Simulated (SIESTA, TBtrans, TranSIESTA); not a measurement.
# 2 layers of Pt in Ni(111), on the host's in-plane sites: electron transport, part 2 of 4

Aim: the magnetoresistance of 2 layers of Pt in Ni(111), on the host's in-plane sites. The current runs along the third cell vector; the first and last atoms are layers of the leads.

SIESTA 5.4.2, TranSIESTA 5.4.2 and TBtrans 5.4.2; LDA, numerical atomic orbitals (SZP), PseudoDojo norm-conserving files converted to PSML; Green functions with half-infinite leads (the session's first sound run).

So far. Step 2 (One principal layer of the lead): SIESTA lists orbital radii in bohr. The longest on the lead's atoms, 6.13 bohr, is 3.24 Å, so two such orbitals overlap up to 6.49 Å; the nearest atoms of layers two apart are 14.30 Å apart. The projectors of the pseudopotentials let the Hamiltonian reach a little farther than the overlap.

## 3. Self-consistent junction, 0 V, case parallel

This step: LDA, numerical atomic orbitals (SZP), PseudoDojo norm-conserving files converted to PSML; open system by non-equilibrium Green functions (TranSIESTA 5.4.2).

Now the junction itself. A periodic cycle gives a start, then the density is found from Green functions with open boundaries, summed on a complex contour that starts below the deepest valence shell.

Input file DEV.fdf:

```
SystemLabel DEV
NumberOfAtoms 21
NumberOfSpecies 2
%block ChemicalSpeciesLabel
  1 28 Ni
  2 78 Pt
%endblock ChemicalSpeciesLabel
LatticeConstant 1.0 Ang
%block LatticeVectors
  2.489016 0.000000 0.000000
  1.244508 2.155551 0.000000
  0.000000 0.000000 44.444354
%endblock LatticeVectors
AtomicCoordinatesFormat Ang
%block AtomicCoordinatesAndAtomicSpecies
  0.000000 0.000000 1.016136 1
  1.244508 0.718517 3.048409 1
  2.489016 1.437034 5.080682 1
  0.000000 0.000000 7.112955 1
  1.244508 0.718517 9.145228 1
  2.489016 1.437034 11.177501 1
  0.000000 0.000000 13.209774 1
  1.244508 0.718517 15.242047 1
  2.489016 1.437034 17.274320 1
  0.000000 0.000000 19.748249 2
  1.244508 0.718517 22.663833 2
  2.489016 1.437034 25.137761 1
  0.000000 0.000000 27.170034 1
  1.244508 0.718517 29.202307 1
  2.489016 1.437034 31.234580 1
  0.000000 0.000000 33.266853 1
  1.244508 0.718517 35.299126 1
  2.489016 1.437034 37.331399 1
  0.000000 0.000000 39.363672 1
  1.244508 0.718517 41.395945 1
  2.489016 1.437034 43.428218 1
%endblock AtomicCoordinatesAndAtomicSpecies
%block DM.InitSpin
  1 0.70
  2 0.70
  3 0.70
  4 0.70
  5 0.70
  6 0.70
  7 0.70
  8 0.70
  9 0.70
  12 0.70
  13 0.70
  14 0.70
  15 0.70
  16 0.70
  17 0.70
  18 0.70
  19 0.70
  20 0.70
  21 0.70
%endblock DM.InitSpin
XC.Functional LDA
XC.Authors PW92
PAO.BasisSize SZP
PAO.EnergyShift 0.01 Ry
PAO.SplitNorm 0.15
Mesh.Cutoff 300 Ry
ElectronicTemperature 300 K
Spin polarized
MaxSCFIterations 200
SCF.MustConverge true
SCF.DM.Tolerance 0.002
SCF.H.Tolerance 0.03 eV
TS.SCF.DM.Tolerance 0.0001
TS.SCF.H.Tolerance 2.205e-04 Ry
SCF.Mixer.Method Pulay
SCF.Mixer.Weight 0.05
SCF.Mixer.History 10
WriteMullikenPop 1
%block kgrid.MonkhorstPack
  10 0 0 0.0
  0 10 0 0.0
  0 0 2 0.0
%endblock kgrid.MonkhorstPack
%block TS.Elecs
  Left
  Right
%endblock TS.Elecs
%block TS.Elec.Left
  HS ELEC.TSHS
  DM-init bulk
  chemical-potential Left
  semi-inf-direction -A3
  electrode-position 1
  bulk true
  Eta 0.0001 eV
  Out-of-core true
  tbt.Out-of-core false
%endblock TS.Elec.Left
%block TS.Elec.Right
  HS ELEC.TSHS
  DM-init bulk
  chemical-potential Right
  semi-inf-direction +A3
  electrode-position end -1
  bulk true
  Eta 0.0001 eV
  Out-of-core true
  tbt.Out-of-core false
%endblock TS.Elec.Right
%block TS.ChemPots
  Left
  Right
%endblock TS.ChemPots
%block TS.ChemPot.Left
  mu V/2
  contour.eq
    begin
      C-Left
      T-Left
    end
%endblock TS.ChemPot.Left
%block TS.Contour.C-Left
  part circle
  from -130.0 eV + V/2 to -10 kT + V/2
  points 40
  method g-legendre
%endblock TS.Contour.C-Left
%block TS.Contour.T-Left
  part tail
  from prev to inf
  points 10
  method g-fermi
%endblock TS.Contour.T-Left
%block TS.ChemPot.Right
  mu -V/2
  contour.eq
    begin
      C-Right
      T-Right
    end
%endblock TS.ChemPot.Right
%block TS.Contour.C-Right
  part circle
  from -130.0 eV - V/2 to -10 kT - V/2
  points 40
  method g-legendre
%endblock TS.Contour.C-Right
%block TS.Contour.T-Right
  part tail
  from prev to inf
  points 10
  method g-fermi
%endblock TS.Contour.T-Right
TS.Elecs.Neglect.Principal true
TS.Contours.Eq.Pole 2.5 eV
%block TS.Contours.nEq
  neq
%endblock TS.Contours.nEq
%block TS.Contour.nEq.neq
  part line
  from -|V|/2 - 5 kT to |V|/2 + 5 kT
  delta 0.02 eV
  method mid-rule
%endblock TS.Contour.nEq.neq
Diag.ParallelOverK true
SaveElectrostaticPotential true
DM.UseSaveDM true
SolutionMethod transiesta
TS.Voltage 0 eV
TS.SCF.dQ.Converge false
TS.Contours.nEq.Eta 0.005 eV
```

The run is started by

```
$ OMP_NUM_THREADS=1 mpirun -n 4 siesta DEV.fdf > parallel.scf0.out
```

What it wrote:

```text
[set-up: chosen lines alone; mixer, timer, moment and ruler lines and repeats of a warning are left out throughout]
                           *  WELCOME TO SIESTA  *
reinit: Reading from file DEV.fdf
reinit: System Label: DEV
Semicore shell(s) with  8 electrons included in the valence for Ni
Semicore shell(s) with  8 electrons included in the valence for Pt
# WARNING: This information might be incomplete!
siesta: System type = bulk
initatomlists: Number of atoms, orbitals, and projectors:     21   273   406
redata: Spin configuration                          = collinear
redata: Mesh Cutoff                                 =   300.0000 Ry
redata: Max. number of SCF Iter                     =      200
Total number of electrons:   378.000000
siesta: k-grid: Number of k-points = 116
Electrode: Left has very few k-points in the semi-infinite direction, at least 20 is recommended.
ts: Voltage                                         =    0.0000 Volts
ts: Electronic temperature                          =  300.000000 K
ts: Solution method                                 =    BTD
ts:           >> Electrodes <<
ts: >> Left
ts:   Semi-infinite direction for electrode         = negative wrt. E3
ts:   Chemical shift                                =    0.000000 eV
ts:   Electronic temperature                        =  300.000000 K
ts:   Bulk H, S in electrode region                 =    T
ts: >> Right
ts:   Semi-infinite direction for electrode         = positive wrt. E3
ts:   Chemical shift                                =    0.000000 eV
ts:   Electronic temperature                        =  300.000000 K
ts:   Bulk H, S in electrode region                 =    T
ts:            >> Residual contour <<
ts:    Number of poles                              =   16
ts:          >> Equilibrium contour <<
 Left principal cell is perfect!
 Right principal cell is perfect!
Attempting to read DM, EDM from TSDE file... Failed...
Attempting to read DM from file... Failed...
transiesta: Initialization run using siesta
InitMesh: MESH = 24 x 24 x 480 = 276480
InitMesh: Mesh cutoff (required, used) =   300.000   322.368 Ry
[...]
iscf     Eharris(eV)        E_KS(eV)     FreeEng(eV)     dDmax    Ef(eV) dHmax(eV)
   scf:    1   -91469.900468   -92989.948003   -92990.031926  0.903754 -1.184372636.367200
   scf:    2   508671.028432   100913.894242   100913.863069  5.142766 -6.120822**********
   scf:    3   -84187.938672   -83160.869689   -83160.922096  4.552973  0.714362920.147078
   scf:    4   -85185.577533   -91161.928413   -91162.007417  0.567165 -1.508423886.913387
   scf:    5   -83116.039920   -91363.491159   -91363.578989  0.447658 -1.747590**********
   scf:    6   -94356.501898   -93355.467903   -93355.539621  0.140065 -1.767321407.532738
   scf:    7   -93280.604213   -93379.414507   -93379.489366  0.046071 -1.773222380.912905
   scf:    8   -93612.901164   -93719.942186   -93720.019039  0.147365 -1.812853111.087502
   scf:    9   -93702.869128   -93725.847038   -93725.917965  0.067823 -1.857137 49.974013
   scf:   10   -93648.283294   -93695.520137   -93695.588000  0.051066 -1.918564122.699508
   scf:   11   -89441.833522   -92460.708343   -92460.797205  0.231811 -2.241445868.772578
   scf:   12   -94158.597983   -93615.120528   -93615.204718  0.142531 -2.186250285.210818
[... 87 further cycles ...]
ts-scf:   13  -110881.157832  -110881.208212  -110881.208212  0.000340 -3.913557  0.040583
ts-q:         D        E1        C1        E2        C2         dQ    Qup-Qdn
ts-q:   161.795   107.795     0.204   107.795     0.204 -0.359E-03  0.140E+02
ts-scf:   14  -110881.204139  -110881.206524  -110881.206524  0.000158 -3.913557  0.033927
ts-q:   161.795   107.795     0.204   107.795     0.204 -0.346E-03  0.140E+02
ts-scf:   15  -110881.207209  -110881.206862  -110881.206862  0.000014 -3.913557  0.037684
ts-q:   161.796   107.795     0.204   107.795     0.205 -0.228E-03  0.140E+02
ts-scf:   16  -110881.208363  -110881.207569  -110881.207569  0.000009 -3.913557  0.029117
ts-q:   161.796   107.795     0.204   107.795     0.205 -0.157E-03  0.140E+02
ts-scf:   17  -110881.209150  -110881.208334  -110881.208334  0.000023 -3.913557  0.028945
ts-q:   161.796   107.795     0.204   107.795     0.205 -0.109E-03  0.140E+02
ts-scf:   18  -110881.208398  -110881.208348  -110881.208348  0.000022 -3.913557  0.021897
ts-q:   161.796   107.795     0.204   107.795     0.205  0.271E-04  0.140E+02
ts-scf:   19  -110881.208552  -110881.208401  -110881.208401  0.000036 -3.913557  0.007051
ts-q:   161.796   107.795     0.204   107.795     0.205  0.110E-03  0.140E+02
ts-scf:   20  -110881.208012  -110881.208177  -110881.208177  0.000023 -3.913557  0.005510
ts-q:   161.796   107.795     0.204   107.795     0.205  0.426E-04  0.140E+02
ts-scf:   21  -110881.207901  -110881.208063  -110881.208063  0.000014 -3.913557  0.003915
ts-q:   161.796   107.795     0.204   107.795     0.205  0.442E-04  0.140E+02
ts-scf:   22  -110881.207929  -110881.207995  -110881.207995  0.000003 -3.913557  0.003584
ts-q:   161.796   107.795     0.204   107.795     0.205  0.438E-04  0.140E+02
ts-scf:   23  -110881.208005  -110881.208000  -110881.208000  0.000001 -3.913557  0.003423
ts-q:   161.796   107.795     0.204   107.795     0.205  0.513E-04  0.140E+02
ts-scf:   24  -110881.207918  -110881.207957  -110881.207957  0.000004 -3.913557  0.002844
SCF Convergence by DM+H criterion
max |DM_out - DM_in|         :     0.0000040485
max |H_out - H_in|      (eV) :     0.0028437049
     Q(TS) - Q(dev)          :     0.0000513313
SCF cycle converged after 24 iterations
[...]
siesta: E_KS(eV) =           -93757.8012
[...]
Max    0.617017    constrained
[...]
Max    0.617017    constrained
[...]
transiesta: Charge distribution, target =    378.00000
Total charge                  [Q]  :    195.98500    182.01505    378.00005
Device                        [D]  :     83.64157     78.15430
Left                          [E1] :    56.01431     51.78102
Left                 / device [C1] :     0.10511      0.09922
Right                         [E2] :    56.01431     51.78102
Right                / device [C2] :     0.10492      0.09960
Other                         [O]  :      0.10477      0.09989
Excess charge                [dQ]  :  5.13313E-05
[...]
siesta: Final energy (eV):
siesta:  Band Struct. =  -14096.941047
siesta:       Kinetic =   43213.250195
siesta:       Hartree =   36573.746699
siesta:         Edftu =       0.000000
siesta:       Eso     =       0.000000
siesta:    Ext. field =       0.000000
siesta:         Exch. =  -11359.166053
siesta:         Corr. =    -908.821239
siesta:     Bulk bias =       0.000000
siesta:   Exch.-corr. =  -12267.987291
siesta:  Ion-electron = -118080.503674
siesta:       Ion-ion =  -43196.307111
siesta:       Ekinion =       0.000000
siesta: D3 dispersion =       0.000000
siesta:         Total =  -93757.801183
ts:         E-dN  =       0.000000
ts:     Band Stru =   -5972.206895
ts:       Kinetic =   17211.396782
ts:      Ion-elec = -109202.057035
ts:         Total = -110881.207957
siesta:         Fermi =      -3.913557
siesta: Atomic forces (eV/Ang):
siesta:      1    0.000000   -0.000000    0.009320
siesta:      2    0.000000    0.000000    0.000574
siesta:      3    0.000000    0.000000    0.003021
siesta:      4    0.000000   -0.000000    0.006699
siesta:      5   -0.000000   -0.000000   -0.010866
siesta:      6    0.000000    0.000000    0.079749
siesta:      7   -0.000000   -0.000000    0.011133
siesta:      8    0.000000   -0.000000    0.099684
siesta:      9   -0.000000   -0.000000    0.615011
siesta:     10    0.000000    0.000000   -0.433649
siesta:     11    0.000000    0.000000    0.432624
siesta:     12   -0.000000   -0.000000   -0.617017
siesta:     13    0.000000   -0.000000   -0.107227
siesta:     14    0.000000    0.000000   -0.017492
siesta:     15   -0.000000    0.000000   -0.003015
siesta:     16    0.000000   -0.000000   -0.053060
siesta:     17   -0.000000    0.000000   -0.000750
siesta:     18   -0.000000    0.000000   -0.006682
siesta:     19   -0.000000    0.000000   -0.003005
siesta:     20   -0.000000   -0.000000   -0.000557
siesta:     21   -0.000000    0.000000   -0.009303
siesta: ----------------------------------------
siesta:    Tot    0.000000   -0.000000   -0.004810
[...]
WARNING: BASIS_ENTHALPY and BASIS_HARRIS_ENTHALPY files are deprecated. They will be removed in future releases.
[...]
Mulliken Atomic Populations:
Atom #   charge [q] valence [e]      Sz [e]  Species
     1     0.000007   17.999993    0.706364  Ni
     2    -0.000014   18.000014    0.706360  Ni
     3     0.000007   17.999993    0.706364  Ni
     4     0.000007   17.999993    0.706364  Ni
     5    -0.000018   18.000018    0.706361  Ni
     6     0.000178   17.999822    0.706866  Ni
     7    -0.007799   18.007799    0.709679  Ni
     8    -0.052907   18.052907    0.740223  Ni
     9     0.124640   17.875360    0.829013  Ni
    10    -0.064129   18.064129    0.115585  Pt
    11    -0.064123   18.064123    0.115566  Pt
    12     0.124706   17.875294    0.829044  Ni
    13    -0.052743   18.052743    0.740274  Ni
    14    -0.005843   18.005843    0.709398  Ni
    15    -0.002094   18.002094    0.704096  Ni
    16     0.000109   17.999891    0.706569  Ni
    17    -0.000042   18.000042    0.706377  Ni
    18     0.000007   17.999993    0.706364  Ni
    19     0.000007   17.999993    0.706364  Ni
    20    -0.000014   18.000014    0.706360  Ni
    21     0.000007   17.999993    0.706364  Ni
-------------------------------------------
 Total    -0.000051               13.969952
[...]
Job completed
Job completed
```

Run time: 13 min. Hardware: 4 MPI ranks of Arm Neoverse V1, shared host; peak memory 0.91 GiB.

This step gave:

```yaml
orbitals: 273
excess_charge_of_the_open_region: 5.13e-5 e
```

Mulliken moment by atom:

```tsv
atom	Mulliken moment (μB)
Ni1	0.706
Ni2	0.706
Ni3	0.706
Ni4	0.706
Ni5	0.706
Ni6	0.707
Ni7	0.710
Ni8	0.741
Ni9	0.829
Pt10	0.116
Pt11	0.116
Ni12	0.829
Ni13	0.741
Ni14	0.710
Ni15	0.704
Ni16	0.706
Ni17	0.706
Ni18	0.706
Ni19	0.706
Ni20	0.706
Ni21	0.706
```

The open region is not held to a fixed charge; it ends 5.1e-5 electron over neutrality, which is small.

[end of part 2 of 4]

[Logs are printed without paths, hosts, clocks, repeated set-up lines and the standing remarks that a program may print on its own settings, such as how far it seeks lower states.]

[Hosts, paths, dates, database ids (printed as entryN), source tags and the programs' standing remarks are cut or masked in the printed files.]

[The hand estimate by Mott's formula is printed only where it lies within 25 % of the full integral.]
